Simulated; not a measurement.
Records of electronic-structure calculations.

```
MoGe2N4 bilayer (AA') in a perpendicular field
1.0
     2.98640    0.00000    0.00000
    -1.49320    2.58630    0.00000
     0.00000    0.00000   35.52664
N Ge Mo
8 4 2
Direct
  0.00000 0.00000 0.25333
  0.33333 0.66667 0.32281
  0.33333 0.66667 0.39124
  0.00000 0.00000 0.46051
  0.33333 0.66667 0.53949
  0.00000 0.00000 0.60876
  0.00000 0.00000 0.67719
  0.33333 0.66667 0.74667
  0.33333 0.66667 0.27046
  0.33333 0.66667 0.44357
  0.00000 0.00000 0.55643
  0.00000 0.00000 0.72954
  0.00000 0.00000 0.35703
  0.33333 0.66667 0.64297
# method: plane-wave DFT, r2SCAN-D4, built-in PAW (and 1 further level or step)
# program: unnamed code
# settings of one run: cutoff 500 eV, 18×18×1 k-mesh, Fermi-Dirac occupations, smearing width 0.05 eV, 2 layers, stack MoGe2N4 bilayer (AA'), PAW set soft 2
# cost: 9 runs, 23 min in all on 4 threads of Arm Neoverse V1, shared host (the runs of this entry)
# notes: The program’s warnings: xc potential rough in thin density. Semilocal functionals give gaps that are too small, and excitons are not included. Spin-orbit coupling is left out, which matters for the bands of elements this heavy. The outer anions sit over the metal atoms, one of several polytypes of such layers and not the lowest for every compound.
# gap without field: 1.23 eV
# ionisation energy, upper face: 5.60 eV
# electron affinity, upper face: 4.38 eV
# equivalent conductor thickness, atoms held: 16.2 Å
```

[Logs are printed without paths, hosts, clocks, repeated set-up lines and the standing remarks that a program may print on its own settings, such as how far it seeks lower states.]

[Hosts, paths, dates, database ids (printed as entryN), source tags and the programs' standing remarks are cut or masked in the printed files.]

[Maps of the electrostatic potential energy from the program leave out the sawtooth potential of an applied field or a dipole correction, so their vacuum need not be flat; planar profiles and work functions include it.]
